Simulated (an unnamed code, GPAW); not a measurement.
# ethene-1,2-dithiol between two Pt chains: relaxation, then transmission at several levels, part 4 of 4

Aim: the conductance of ethene-1,2-dithiol between two Pt chains after relaxation, and whether geometry, basis or functional moves it most.

GPAW 26.7.0 and the unnamed code; unnamed-code plane waves; relaxation of the junction with the lead ends held; PAW set soft_1 (the session's first sound run).

So far, transmission at the Fermi level (one spin): step 3 (plane-wave reference (PBE)) 0.153; step 5 (GPAW, szp: basis = "szp(dzp)", PBE, GPAW) 0.133; step 6 (minimal basis, PBE, GPAW) 0.145; step 7 (LDA in the dzp basis: xc = "LDA") 0.135; step 8 (the structure as built: geometry = "as built", PBE, GPAW) 0.924.

### Step 11. Other settings

One more run, with changed settings.

This step: GPAW LCAO, PAW setups; Landauer transmission from Green's functions with principal layers (ASE), zero bias (GPAW 26.7.0).

Input file run.py:

```python
import json
import numpy as np
from ase import Atoms
from ase.transport.calculators import TransportCalculator
from gpaw import GPAW, FermiDirac
from gpaw.lcao.tools import get_lcao_hamiltonian
from scipy.linalg import eigh

# The junction with lead layers at both ends, along the third cell vector
device = Atoms(
    ['Pt', 'Pt', 'Pt', 'Pt', 'Pt', 'Pt', 'Pt', 'Pt', 'S', 'H', 'C', 'C', 'H', 'S', 'Pt', 'Pt', 'Pt', 'Pt', 'Pt', 'Pt', 'Pt', 'Pt'],
    positions=[
        [4.71350, 4.50000, 1.20000],
        [4.71350, 4.50000, 3.60000],
        [4.71350, 4.50000, 6.00000],
        [4.71350, 4.50000, 8.40000],
        [4.71350, 4.50000, 10.80000],
        [4.71350, 4.50000, 13.20000],
        [3.74265, 4.47648, 15.39401],
        [4.55673, 4.50183, 17.70673],
        [3.46070, 4.49202, 19.59000],
        [6.20754, 4.50840, 20.98034],
        [4.07555, 4.49332, 21.18434],
        [5.37443, 4.50163, 21.69295],
        [3.24297, 4.48624, 21.89759],
        [5.98718, 4.50311, 23.28809],
        [4.88631, 4.49651, 25.16860],
        [5.69304, 4.49026, 27.48386],
        [4.71350, 4.50000, 29.67419],
        [4.71350, 4.50000, 32.07419],
        [4.71350, 4.50000, 34.47419],
        [4.71350, 4.50000, 36.87419],
        [4.71350, 4.50000, 39.27419],
        [4.71350, 4.50000, 41.67419]],
    cell=[[9.42699, 0.0, 0.0], [0.0, 9.0, 0.0], [0.0, 0.0, 42.87419]],
    pbc=True)

# One principal layer of the lead: the first 1 atoms of the device
lead = Atoms(
    ['Pt'],
    positions=[
        [4.71350, 4.50000, 1.20000]],
    cell=[[9.42699, 0.0, 0.0], [0.0, 9.0, 0.0], [0.0, 0.0, 2.4]],
    pbc=True)

settings = dict(mode='lcao', basis='dzp', xc='PBE', h=0.2,
                occupations=FermiDirac(0.1), maxiter=50,
                mixer=dict(beta=0.1, nmaxold=8, weight=100.0),
                convergence=dict(density=0.0001))
energies = np.arange(-2, 2 + 1e-9, 0.025)
eta = 0.0001
n1, n2 = 1, 1
# k and -k transmit alike, so half of the mesh across the current serves
mesh = [(i, j) for i in range(n1) for j in range(n2) if (i, j) <= (-i % n1, -j % n2)]
weights = np.array([1 if (i, j) == (-i % n1, -j % n2) else 2 for i, j in mesh]) / (n1 * n2)

# [... helper functions left out ...]
fermi_lead = ground_state(lead, (1, 1, 10), 'lead.txt')
fermi_device = ground_state(device, (1, 1, 2), 'device.txt')
# [... loop over the mesh left out, but for ...]
        # Shift the lead onto the potential of the device's first layer
        shift = ((H[:, 0, 0] - H0[:, 0, 0]) / S0[0, 0]).real.mean()
# [...]
kT = 8.617333e-5 * 300
bias = [0.1, 0.2, 0.5, 1.0, 1.5, 2.0]
# [... integrals and printing left out ...]
```

On the command line:

```bash
$ OMP_NUM_THREADS=1 OPENBLAS_NUM_THREADS=1 python run.py
```

The log of the run:

```text
basis functions: device 494, principal layer 27
Fermi level: lead -4.5149 eV, device -4.3840 eV; lead shifted by 0.0325 eV
largest coupling past the next layer 1.13e+00 eV, largest misfit of the first layer 0.206 eV
  E-E_F (eV)   T (one spin)  [channel counts left out]
    -2.000    9.9829e-01
    -1.975    9.9949e-01
    -1.950    1.0021e+00
    -1.925    1.0059e+00
    -1.900    1.0105e+00
    -1.875    1.0151e+00
    -1.850    1.0175e+00
    -1.825    1.0099e+00
    -1.800    9.7073e-01
    -1.775    8.2699e-01
    -1.750    4.0868e-01
    -1.725    1.1338e+00
    -1.700    1.1172e+00
    -1.675    1.1061e+00
    -1.650    1.0810e+00
    -1.625    1.0432e+00
[...]
1.825   -1.2269e-04
     1.850   -5.3179e-05
     1.875    1.4825e-04
     1.900    6.7049e-04
     1.925    1.8942e-03
     1.950    4.0481e-03
     1.975    5.2506e-03
     2.000    1.8279e-03
conductance at 300 K: 0.17826 G0 a cell; thermopower 38.21 uV/K
current from the zero-bias T(E) at 0.1 V: 1.4236 uA
current from the zero-bias T(E) at 0.2 V: 3.1152 uA
current from the zero-bias T(E) at 0.5 V: 11.91 uA
current from the zero-bias T(E) at 1.0 V: 30.818 uA
current from the zero-bias T(E) at 1.5 V: 46.177 uA
current from the zero-bias T(E) at 2.0 V: 72.818 uA
```

The run finished. A setting was moved off its sound value on purpose, so it serves as a test and not as the result.

The fault put into the input: a principal layer that is too short (n_lead = 1 and period = 2.4).

Side by side:

| quantity | this run | sound run | difference |
| --- | --- | --- | --- |
| conductance (G₀) | 0.17826 | 0.15497 | 0.0233 |
| thermopower (μV/K) | 38.206 | 43.560 | -5.35 |
| largest coupling past the next principal layer (eV) | 1.1265 | 8.089e-6 | 1.13 |
| largest misfit of the first principal layer (eV) | 0.20600 | 0.15897 | 0.0470 |
| shift that aligns the lead (eV) | 0.032543 | 0.0033645 | 0.0292 |
| basis functions of a principal layer | 27 | 135 | -108 |
| transmission at the Fermi level (one spin) | 0.16437 | 0.14252 | 0.0218 |

One result that differs is the largest coupling past the next principal layer, 1.13 eV against 8.1e-6 eV.

### Step 12. Results

| Item | Value |
| --- | --- |
| conductance | 0.155 G₀ |
| transmission at the Fermi level, mean of the spins | 0.143 |
| thermopower | 43.6 μV/K |

In words: In the dzp basis the junction conducts 0.155 G₀ at 300 K, with T = 0.143 a spin at the Fermi level; the sz basis reaches that conductance within 10 %. Relaxation moved atoms by up to 1.0 Å and took the conductance from 0.912 to 0.155 G₀, as a ratio a larger change than the step from dzp to the minimal basis. Plane waves (PBE) give T = 0.153 there. At the Fermi level two eigenchannels carry the current (0.13 and 0.0099). The positive thermopower says that the thermally weighted transmission is larger below the Fermi level, as for hole-like transport. Measured against the first run (pw-pbe), the nearest curve is that of dzp (r.m.s. 0.12) and the farthest that of asbuilt (0.39). The leads kept an estimated spacing and the cell its length, so the junction may be under some tension or compression. The run had no spin polarisation, so a magnetic state, which chains and small molecules with open shells often have, wasn't tested. Spin-orbit coupling is left out, which matters for the heavy atoms here. Semilocal functionals put molecular levels too near the Fermi level, so such conductances usually come out too high, and chain electrodes have a sharper density of states than real ones. An evenly spaced straight chain is an idealisation: free chains tend to dimerise, zigzag or, where a band edge lies near the Fermi level, turn magnetic. The currents use the zero-bias T(E) throughout, which holds only while the bias is small against the distance to the nearest feature.

[Logs are printed without paths, hosts, clocks, repeated set-up lines and the standing remarks that a program may print on its own settings, such as how far it seeks lower states.]

[Hosts, paths, dates, database ids (printed as entryN), source tags and the programs' standing remarks are cut or masked in the printed files.]
